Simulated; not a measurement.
System: linear Fe chain, one Fe replaced by Cr.

The cell holds 13 atoms: 12 Fe and 1 Cr. Cell: a = 7.500 Å, b = 7.500 Å, c = 29.583 Å, α = 90.0°, β = 90.0°, γ = 90.0°. Regions: held atoms, 8 atoms (8 Fe); free atoms, 5 atoms (4 Fe and 1 Cr). Vacuum lies along a and b. The structure's axis is c.

```xyz
13
Lattice="7.5000 0.0000 0.0000 0.0000 7.5000 0.0000 0.0000 0.0000 29.5833" Properties=species:S:1:pos:R:3
Fe    3.7500    3.7500    0.0000
Fe    3.7500    3.7500    2.2659
Fe    3.7500    3.7500    4.5319
Fe    3.7500    3.7500    6.7978
Fe    3.7500    3.7500    9.1686
Fe    3.7500    3.7500   11.2829
Cr    3.7500    3.7500   13.6587
Fe    3.7500    3.7500   16.0345
Fe    3.7500    3.7500   18.1488
Fe    3.7500    3.7500   20.5195
Fe    3.7500    3.7500   22.7855
Fe    3.7500    3.7500   25.0514
Fe    3.7500    3.7500   27.3174
```

Computed with an electronic-structure code: DFT PBE, plane waves, PAW; transmission of a junction in a chain. Run with cutoff 420 eV, 1×1×5 k-mesh, Fermi-Dirac occupations, smearing width 0.05 eV, collinear spin, defect one Fe replaced by Cr, starting moments on Cr and Fe, summing to -31.27 μB. The run is spin-polarised. The program calls the step of the lead's Hamiltonian too large. The largest term of its error estimate for the conductance is 8 %.

What does the calculation give for the transmission against energy?

Each channel passes at most one electron wave, so a value between whole numbers means that at least one channel is partly reflected. The transmission at the Fermi level comes to 1.49 (spin up) and 0.718 (spin down).

Transmission against energy, zero at the Fermi level:

| energy (eV) | spin up | spin down |
| --- | --- | --- |
| -2.000 | 0.969 | 0.909 |
| -1.895 | 0.974 | 0.995 |
| -1.790 | 0.983 | 1.02 |
| -1.685 | 0.993 | 1.03 |
| -1.615 | 0.998 | 1.04 |
| -1.510 | 1.000 | 1.06 |
| -1.440 | 0.994 | 1.08 |
| -1.405 | 0.984 | 1.08 |
| -1.300 | 0.954 | 0.995 |
| -1.195 | 1.30 | 0.913 |
| -1.090 | 2.98 | 0.567 |
| -0.985 | 2.85 | 0.606 |
| -0.915 | 2.88 | 0.628 |
| -0.810 | 2.97 | 0.646 |
| -0.705 | 2.83 | 0.656 |
| -0.600 | 2.93 | 0.662 |
| -0.565 | 3.13 | 0.664 |
| -0.495 | 2.94 | 0.669 |
| -0.390 | 2.52 | 0.676 |
| -0.285 | 2.19 | 0.685 |
| -0.215 | 1.93 | 0.691 |
| -0.110 | 1.65 | 0.703 |
| -0.005 | 1.52 | 0.717 |
| 0.100 | 1.20 | 0.732 |
| 0.205 | 1.18 | 0.747 |
| 0.310 | 1.28 | 0.763 |
| 0.415 | 1.43 | 0.779 |
| 0.485 | 1.46 | 0.789 |
| 0.590 | 1.77 | 0.803 |
| 0.695 | 2.09 | 0.816 |
| 0.800 | 2.57 | 0.828 |
| 0.905 | 2.91 | 0.839 |
| 1.010 | 3.10 | 0.850 |
| 1.045 | 3.36 | 0.853 |
| 1.115 | 3.10 | 0.860 |
| 1.185 | 3.11 | 0.866 |
| 1.290 | 3.12 | 0.877 |
| 1.395 | 3.18 | 0.888 |
| 1.465 | 3.26 | 2.89 |
| 1.500 | 3.31 | 2.89 |
| 1.605 | 3.32 | 2.79 |
| 1.710 | 3.12 | 2.66 |
| 1.815 | 2.86 | 2.49 |
| 1.885 | 0.998 | 2.38 |

Cost of the run (SCF, transmission and DOS, PBE, spin-polarised, CrFe12, 13 atoms, k-mesh 1×1×5, cutoff 420 eV): 4.9 min of wall time on 4 threads of Arm Neoverse V1, shared host.

[Logs are printed without paths, hosts, clocks, repeated set-up lines and the standing remarks that a program may print on its own settings, such as how far it seeks lower states.]

[Hosts, paths, dates, database ids (printed as entryN), source tags and the programs' standing remarks are cut or masked in the printed files.]
